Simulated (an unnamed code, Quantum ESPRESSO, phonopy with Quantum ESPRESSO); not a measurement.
## Cs3SCl (Pm-3m): zone-centre modes from displaced atoms

Aim: the zone-centre modes of Cs3SCl (Pm-3m) from the forces on displaced atoms, in more than one program.

Program: the unnamed code. Level of theory: DFT PBE, scalar-relativistic, plane waves, PAW (first level). Results are calculated unless marked as measured.

The structure was built from a prototype and need not be the compound's stable phase.

## 1. The structure

It takes space group Pm-3m (No. 221, cubic). The conventional cell has a = 6.669 Å, b = 6.669 Å, c = 6.669 Å, α = 90.00°, β = 90.00°, γ = 90.00°. Nearest to Cl lie 12 Cs at 4.72 Å. Nearest to S lie 6 Cs at 3.33 Å. Nearest to Cs lie 2 S at 3.33 Å. Farther neighbours and most contacts between anions are not listed.

## 2. A probe with smearing

A cheap run with smearing and empty bands tells whether the crystal has a gap, which sets the smearing width and the k meshes later on.

File input.yaml:

```yaml
crystal:
  lattice:
    - [6.669, 0.0, 0.0]
    - [0.0, 6.669, 0.0]
    - [0.0, 0.0, 6.669]
  atoms:
    - { symbol: Cl, position: [0.0, 0.0, 0.0] }
    - { symbol: S, position: [0.5, 0.5, 0.5] }
    - { symbol: Cs, position: [0.5, 0.5, 0.0] }
    - { symbol: Cs, position: [0.5, 0.0, 0.5] }
    - { symbol: Cs, position: [0.0, 0.5, 0.5] }
kpoints:
  mp_grid: { grid: [4, 4, 4] }
hamiltonian:
  xc: pbe
scf:
  occupations: { method: gaussian, width: 0.1 }
output:
  forces: true
  stress: true
  eigenvalues: true
```

Started as:

```bash
> dft run input.yaml --threads 2 --pin off --max-ram 5120MiB --backend cpu --events-out ev --progress --plain --runs-dir out
```

Numbers of over 12 decimals in the logs are rounded to 6 here.

Log:

```text
Engine: dft, aarch64-unknown-linux-gnu
Pseudopotentials: kind: paw
Pseudopotential: Cl, paw, valence charge 7, recommended cutoff 420 eV (normal), Cl.paw
Pseudopotential: S, paw, valence charge 6, recommended cutoff 420 eV (normal), S.paw
Pseudopotential: Cs, paw, valence charge 9, recommended cutoff 420 eV (normal), Cs.paw
Functional definition: PBE
  parameter kappa = 0.804
  parameter beta = 0.066725
  exchange = pbe_x(kappa = kappa, mu = beta*pi^2/3)
  correlation = pbe_c(beta = beta)
Crystal: 5 atoms, lattice volume = 296.608 Å³
Basis set: ecut = 420 eV, 5743 PW (Γ), exchange–correlation on 90×90×90 points (8 copies of the dense FFT grid, shifted against one another)
Bands: 25, of which v1, the nominal top of the filled ones, is band 20 counted from 1 (19 counted from 0)
Symmetry: 48 space group operations
Space group: Pm-3m (ITA 221), of the structure as read, at distance tolerance 6.7e-5 Å
k-points: 10 of 64
[...]
Σ components = -18999.926064   (vs F -18999.926064, Δ=0.00e0)
--- Forces (eV/Å), atoms counted from 1 ---
  atom   1  Cl    -0.00000000     0.00000000     0.00000000
  atom   2  S      0.00000000    -0.00000000     0.00000000
  atom   3  Cs    -0.00000000    -0.00000000     0.00000000
  atom   4  Cs     0.00000000    -0.00000000     0.00000000
  atom   5  Cs     0.00000000    -0.00000000     0.00000000
  max |Σ_I F_I| component: 1.58e-29 eV/Å
--- Stress (GPa, compression-positive) ---
       -0.111922       0.000000       0.000000
        0.000000      -0.111922       0.000000
        0.000000       0.000000      -0.111922
  P = ⅓ Tr σ = -0.1119 GPa (-1.119 kbar)
--- Band table (eV; the first three rows and the last of 10) ---
  k-point 0: bands = [... 16 lower, 0.2824, 2.3877, 2.3877, 2.3877, 3.5674, 5.0586, 5.0586, 5.4603]
  k-point 1: bands = [... 16 lower, 0.2739, 1.9016, 2.3423, 2.3423, 3.9565, 5.1316, 5.3801, 5.5688]
  k-point 2: bands = [... 16 lower, 0.2656, 1.4906, 2.3003, 2.3003, 4.7599, 4.7616, 5.7143, 5.9263]
  k-point 9: bands = [... 16 lower, 0.2604, 1.3060, 1.3060, 1.3060, 5.1843, 5.7733, 5.7733, 5.7733]
[key lines of the parts left out:]
SCF converged after 7 iterations
Free energy (F): -18999.926064 eV
Fermi energy:    2.982217 eV
```

Elapsed: 2.4 s, on 2 threads of Arm Neoverse V2, shared host; peak memory 0.5 GiB.

Worked out from the results:

| Quantity | Value |
| --- | --- |
| pressure | -0.1119 GPa |
| gap on the k-mesh | 1.180 eV |
| volume per atom | 59.32 Å³ |

A gap of 1.2 eV opens on this mesh, so the crystal is taken as an insulator; the start stands at -0.11 GPa.

## 3. Relaxing the cell and atoms

Harmonic phonons need atoms free of forces, and the cell at zero pressure is wanted, so the reference level first brings cell and atoms to rest.

Changes to input.yaml since step 2:

```diff
@@ -16,3 +16,3 @@
 scf:
-  occupations: { method: gaussian, width: 0.1 }
+  occupations: { method: gaussian, width: 0.02 }
 output:
@@ -21 +21,6 @@
   eigenvalues: true
+relax:
+  adjacent_minimum: "off"
+  f_tol: 0.005
+  max_steps: 80
+  cell: { stress_tol: 0.05 }
```

Log:

```text
[...]
Crystal: 5 atoms, lattice volume = 296.608 Å³
Basis set: ecut = 420 eV, 5743 PW (Γ), exchange–correlation on 90×90×90 points (8 copies of the dense FFT grid, shifted against one another)
Bands: 25, of which v1, the nominal top of the filled ones, is band 20 counted from 1 (19 counted from 0)
Symmetry: 48 space group operations
[...]
k-points: 10 of 64
[...]
SCF iter   1: F=—  HF=-18999.942875 eV  |F-HF|=—  |Δ(HF+E_count)|=         —  Δρ=2.45e-3  dr2=5.74e-2  ethr=1.77e-3  ⟨swp⟩=10.1  Hψ=1493  notcnv=0
[...]
SCF iter   7: F=-18999.926064 eV  HF=-18999.926064 eV  |F-HF|=2.12e-8  |Δ(HF+E_count)|=   3.81e-7  Δρ=1.34e-6  dr2=8.69e-9  ethr=2.50e-10  ⟨swp⟩=10.1  Hψ=1260  notcnv=0
SCF 1 converged in 7 iterations: F = -18999.926064 eV  dr2 = 8.69e-9
[...]
relax step   1: F+E_penalty+E_count = -18999.92606371 eV  Δ(F+E_penalty+E_count) = +0.000e0 eV  max|allowed force component| = 1.288e-29 eV/Å  Δτ_max = 0.0000 Å  P = -0.112 GPa  Ω = 296.608 Å³  (7 SCF iters, dr2 threshold 1.00e-7 eV, accepted)
[...]
relax step   2: F+E_penalty+E_count = -18999.92667784 eV  Δ(F+E_penalty+E_count) = -6.141e-4 eV  max|allowed force component| = 6.817e-30 eV/Å  Δτ_max = 0.0000 Å  P = -0.083 GPa  Ω = 295.602 Å³  energy of the carried Pulay correction = +2.199e-6 eV  (6 SCF iters, dr2 threshold 3.13e-8 eV, accepted)
[...]
relax step   4: F+E_penalty+E_count = -18999.92739950 eV  Δ(F+E_penalty+E_count) = +8.705e-6 eV  max|allowed force component| = 3.169e-30 eV/Å  Δτ_max = 0.0000 Å  P = +0.002 GPa  Ω = 292.763 Å³  stress off target by 1.99e-3 GPa  SCF on the basis re-selected at this cell (its energy is not comparable with the rows above)  (6 SCF iters)
basis re-selected at this cell: Δ(F+E_penalty+E_count) = +8.705e-6 eV, ΔP = +0.000 GPa vs the last step (what re-selecting the basis moved, of the pressure what is left beyond the Pulay correction that the steps carried, after the strain that the cell walked since its last selection, with what the two solves' SCF thresholds leave and, on support functions, any second-order correction that the steps lacked; it is no m [...]
SCF converged after 6 iterations
Free energy (F): -18999.927400 eV
[...]
Internal energy: -18999.927400 eV  (E = F + TS)
E sigma→0 (E₀):  -18999.927400 eV
Fermi energy:    3.060910 eV
[...]
--- Stress (GPa, compression-positive) ---
        0.001995       0.000000       0.000000
        0.000000       0.001995       0.000000
        0.000000       0.000000       0.001995
  P = ⅓ Tr σ = 0.0020 GPa (0.020 kbar)
--- Band table (eV; the first three rows and the last of 10) ---
  k-point 0: bands = [... 16 lower, 0.3332, 2.4738, 2.4738, 2.4738, 3.6476, 5.1327, 5.1327, 5.5282, ... 1 higher]
  k-point 1: bands = [... 16 lower, 0.3243, 1.9741, 2.4271, 2.4271, 4.0410, 5.2116, 5.4582, 5.6379, ... 1 higher]
  k-point 2: bands = [... 16 lower, 0.3155, 1.5513, 2.3840, 2.3840, 4.8500, 4.8525, 5.7848, 6.0098, ... 1 higher]
  k-point 9: bands = [... 16 lower, 0.3111, 1.3606, 1.3606, 1.3606, 5.2579, 5.8636, 5.8636, 5.8636, ... 1 higher]
--- Relaxed structure (3 steps of the walk, 3 accepted, 1 SCFs on fresh bases) ---
  F+E_penalty+E_count = -18999.92739950 eV   max|allowed force component| = 3.169e-30 eV/Å   (the final SCF, on the basis selected at the relaxed cell)
  cell:  # Å, volume = 292.7631 Å³
    - [6.640061, 0, 0]
    - [0, 6.640061, 0]
    - [0, 0, 6.640061]
  atoms:
    - { symbol: Cl, position: [0, 0, 0] }
    - { symbol: S, position: [0.5, 0.5, 0.5] }
    - { symbol: Cs, position: [0.5, 0.5, 0] }
    - { symbol: Cs, position: [0.5, 0, 0.5] }
    - { symbol: Cs, position: [0, 0.5, 0.5] }
```

It took 11 s on 2 threads; peak memory 0.52 GiB.

Relaxation path:

| step | energy less that of the first step (eV) | largest force component (eV/Å) | pressure (GPa) | volume (Å³) |
| --- | --- | --- | --- | --- |
| 1 | 0.0000 | 0.0000 | -0.11 | 296.61 |
| 2 | -0.0006 | 0.0000 | -0.08 | 295.60 |
| 3 | -0.0013 | 0.0000 | 0.00 | 292.76 |
| 4* | -0.0013 | 0.0000 | 0.00 | 292.76 |

Relaxation steps marked * repeat the geometry before them on a plane-wave basis chosen anew for their cell, so energy and pressure can jump there.

Forces are held to the 48 operations that the run works with; a distortion that breaks them can't arise in this run.

| conventional cell, symmetrised | before | after | change |
| --- | --- | --- | --- |
| a (Å) | 6.669 | 6.640 | -0.4 % |
| b (Å) | 6.669 | 6.640 | -0.4 % |
| c (Å) | 6.669 | 6.640 | -0.4 % |
| volume (Å³/atom) | 59.32 | 58.55 | -1.3 % |

The relaxed structure:

```cif
data_structure
_symmetry_space_group_name_H-M 'P 1'
_symmetry_Int_Tables_number 1
_cell_length_a 6.6401
_cell_length_b 6.6401
_cell_length_c 6.6401
_cell_angle_alpha 90.000
_cell_angle_beta 90.000
_cell_angle_gamma 90.000
_cell_volume 292.76
loop_
_atom_site_label
_atom_site_type_symbol
_atom_site_fract_x
_atom_site_fract_y
_atom_site_fract_z
_atom_site_occupancy
Cl1 Cl 0.00000 0.00000 0.00000 1
S2 S 0.50000 0.50000 0.50000 1
Cs3 Cs 0.50000 0.50000 0.00000 1
Cs4 Cs 0.50000 0.00000 0.50000 1
Cs5 Cs 0.00000 0.50000 0.50000 1
```

Worked out from the results:

```
pressure          : 0.001995 GPa
gap on the k-mesh : 1.174 eV
volume per atom   : 58.55 Å³
```

## 4. Tight relaxation

Linear response wants forces and stress near zero, so the relaxation is tightened. Mesh or smearing change with it, which can move the cell a little.

File input.yaml:

```yaml
crystal:
  lattice:
    - [6.6400613938, 0.0, 0.0]
    - [0.0, 6.6400613938, 0.0]
    - [0.0, 0.0, 6.6400613938]
  atoms:
    - { symbol: Cl, position: [0.0, 0.0, 0.0] }
    - { symbol: S, position: [0.5, 0.5, 0.5] }
    - { symbol: Cs, position: [0.5, 0.5, 0.0] }
    - { symbol: Cs, position: [0.5, 0.0, 0.5] }
    - { symbol: Cs, position: [0.0, 0.5, 0.5] }
kpoints:
  mp_grid: { grid: [4, 4, 4] }
hamiltonian:
  xc: pbe
scf:
  occupations: { method: fixed }
output:
  forces: true
  stress: true
  eigenvalues: true
relax:
  adjacent_minimum: "off"
  f_tol: 0.001
  max_steps: 60
  cell: { stress_tol: 0.01 }
```

Log:

```text
[...]
Crystal: 5 atoms, lattice volume = 292.763 Å³
Basis set: ecut = 420 eV, 5743 PW (Γ), exchange–correlation on 90×90×90 points (8 copies of the dense FFT grid, shifted against one another)
Bands: 25, of which v1, the nominal top of the filled ones, is band 20 counted from 1 (19 counted from 0)
Symmetry: 48 space group operations
[...]
k-points: 10 of 64
[...]
SCF iter   1: F=—  HF=-18999.943008 eV  |F-HF|=—  |Δ(HF+E_count)|=         —  Δρ=2.39e-3  dr2=5.29e-2  ethr=1.77e-3  ⟨swp⟩=5.8  Hψ=1092  notcnv=0  defer=20
[...]
SCF iter   7: F=-18999.927399 eV  HF=-18999.927399 eV  |F-HF|=2.19e-8  |Δ(HF+E_count)|=   3.50e-7  Δρ=1.42e-6  dr2=9.20e-9  ethr=2.50e-10  ⟨swp⟩=13.3  Hψ=1673  notcnv=0
SCF 1 converged in 7 iterations: F = -18999.927399 eV  dr2 = 9.20e-9
[...]
relax step   1: F+E_penalty+E_count = -18999.92739950 eV  Δ(F+E_penalty+E_count) = +0.000e0 eV  max|allowed force component| = 1.166e-29 eV/Å  Δτ_max = 0.0000 Å  P = +0.002 GPa  Ω = 292.763 Å³  (7 SCF iters, dr2 threshold 1.00e-7 eV, accepted)
[...]
SCF 2 converged in 7 iterations: F = -18999.927400 eV  dr2 = 8.89e-13
relax step   2: F+E_penalty+E_count = -18999.92739950 eV  Δ(F+E_penalty+E_count) = -4.762e-9 eV  max|allowed force component| = 1.304e-29 eV/Å  Δτ_max = 0.0000 Å  P = +0.002 GPa  Ω = 292.763 Å³  stress off target by 1.99e-3 GPa  SCF on the basis re-selected at this cell (its energy is not comparable with the rows above)  (7 SCF iters)
basis re-selected at this cell: Δ(F+E_penalty+E_count) = -4.762e-9 eV, ΔP = -0.000 GPa vs the last step (what re-selecting the basis moved, of the pressure what is left beyond the Pulay correction that the steps carried, after the strain that the cell walked since its last selection, with what the two solves' SCF thresholds leave and, on support functions, any second-order correction that the steps lacked; it is no m [...]
SCF converged after 7 iterations
Free energy (F): -18999.927400 eV
[...]
Internal energy: -18999.927400 eV  (E = F + TS)
E sigma→0 (E₀):  -18999.927400 eV
Fermi energy:    2.473831 eV
[...]
--- Stress (GPa, compression-positive) ---
        0.001994       0.000000       0.000000
        0.000000       0.001994       0.000000
        0.000000       0.000000       0.001994
  P = ⅓ Tr σ = 0.0020 GPa (0.020 kbar)
--- Band table (eV; the first three rows and the last of 10) ---
  k-point 0: bands = [... 16 lower, 0.3332, 2.4738, 2.4738, 2.4738, 3.6476, 5.1327, 5.1327, 5.5282, ... 1 higher]
  k-point 1: bands = [... 16 lower, 0.3243, 1.9741, 2.4271, 2.4271, 4.0410, 5.2116, 5.4582, 5.6379, ... 1 higher]
  k-point 2: bands = [... 16 lower, 0.3155, 1.5513, 2.3840, 2.3840, 4.8500, 4.8525, 5.7848, 6.0098, ... 1 higher]
  k-point 9: bands = [... 16 lower, 0.3111, 1.3606, 1.3606, 1.3606, 5.2579, 5.8636, 5.8636, 5.8636, ... 1 higher]
--- Relaxed structure (1 steps of the walk, 1 accepted, 1 SCFs on fresh bases) ---
[...]
cell:  # Å, volume = 292.7631 Å³
    - [6.6400613938, 0.0, 0.0]
    - [0.0, 6.6400613938, 0.0]
    - [0.0, 0.0, 6.6400613938]
  atoms:
    - { symbol: Cl, position: [0.0, 0.0, 0.0] }
    - { symbol: S, position: [0.5, 0.5, 0.5] }
    - { symbol: Cs, position: [0.5, 0.5, 0.0] }
    - { symbol: Cs, position: [0.5, 0.0, 0.5] }
    - { symbol: Cs, position: [0.0, 0.5, 0.5] }
```

Wall time 5.8 s (2 threads); peak memory 0.52 GiB; 11 s of CPU time.

Little changed from the start: no atom moved by 0.005 Å and no cell edge by 0.1 %.

Numbers from this step:

| Quantity | Value |
| --- | --- |
| pressure | 0.001994 GPa |

The pressure is down to 0.002 GPa, small enough for phonons.

(Continued in part 2 of 3.)

[Host names and launcher messages were left out of these logs when they were recorded.]

[Logs are printed without paths, hosts, clocks, repeated set-up lines and the standing remarks that a program may print on its own settings, such as how far it seeks lower states.]

[Hosts, paths, dates, database ids (printed as entryN), source tags and the programs' standing remarks are cut or masked in the printed files.]

[This study's Quantum ESPRESSO runs used version 7.5.]
